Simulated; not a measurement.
Pb3SnF16 (Pb on 75 % of the Sn sites, one arrangement): unfolded bands. The structure is orthorhombic, space group Immm (No. 71). Conventional cell: a = 5.937 Å, b = 8.005 Å, c = 11.873 Å, α = 90.00°, β = 90.00°, γ = 90.00°. Pb has 6 F at 1.99 to 2.14 Å nearest. Nearest to Pb lie 6 F at 2.00 to 2.12 Å. Nearest to Sn lie 6 F at 1.92 to 2.02 Å. F has 2 Pb at 2.12 Å nearest. F has 1 Sn at 2.02 Å and 1 Pb at 2.14 Å nearest. Nearest to F lie 1 Pb at 1.99 Å. It derives from SnF4. Farther neighbours and most contacts between anions are not listed. The calculation used DFT, PBE, plane-wave PAW, default files, scalar-relativistic, with cutoff 420 eV, 4×4×4 k-mesh, Fermi-Dirac occupations, smearing width 0.02 eV, photon energies (21.2, 40.8, 1486.7, 5414.7, 9251.7) eV, gaussian fwhm 0.3 eV, lorentzian fwhm at zero 0.05 eV, lorentzian slope 0.08 eV per eV, sample temperature 300 K, light linear, analyser angle 54.7 deg from the beam (unpolarised) or the polarisation (linear), emission gaussian fwhm 0.8 eV, DOS method Gaussian, spectral half width 0.1 eV, supercell matrix ([1, 1, 2], [0, 2, 1], [-1, 1, 1]), paw in one of its runs. The least gap of the main run, on its meshes and path is 1.93 eV. The valence top among the solved points is 0.00 eV, weight 0.65 at (0.00, 0.00, 0.50) of the small cell's zone, the conduction bottom among the solved points is 1.93 eV, weight 0.93 at (0.00, 0.00, 0.00) of the small cell's zone and the weight of the stored levels near the edges (6 eV each way at most) held by levels of under half a state is 34 %, in 27.2 levels a point. The strongest listed peak within 13 eV of the zero, at 1486.7 eV is 0.9 eV binding, mostly F 2p and the strongest listed peak within 13 eV of the zero, at 21.2 eV is 0.9 eV binding, mostly F 2p. It took 2 runs, 55 s in all on 4 threads of Intel Xeon Platinum 8259CL at 2.50GHz (Skylake/Cascade Lake), shared host (the runs of this entry). In Pb3SnF16 (Pb on 75 % of the Sn sites, one arrangement), 42 % of the unfolded weight of the stored levels near the edges (6 eV each way at most) lies in levels of weight 0.8 or more, which follow one band of the small cell, and 34 % in levels under 0.5 (counting the strongest levels, 40 or so a point); close or degenerate levels can share a band's weight without a visible splitting, and the cell has a gap of 1.93 eV. At 21.2 eV the valence spectrum has its highest listed peaks within 10.8 eV at 0.9 eV (F 2p) and 1.7 eV (F 2p). The structure was built from a prototype and need not be the compound's stable phase. The program's warnings: gradients without spin orbit. At 1486.7 eV the valence spectrum has its highest listed peaks within 13 eV at 0.9 eV (F 2p) and 1.7 eV (F 2p), and the deeper Pb 5d line at 14.3 eV is higher still (without the spin–orbit splitting that a measurement shows). Spin–orbit coupling is left out, which matters for the heavy atoms here. Semilocal Kohn–Sham gaps are too small.

[Hosts, paths, dates, database ids (printed as entryN), source tags and the programs' standing remarks are cut or masked in the printed files.]

[Maps of the electrostatic potential energy from the program leave out the sawtooth potential of an applied field or a dipole correction, so their vacuum need not be flat; work functions include it.]
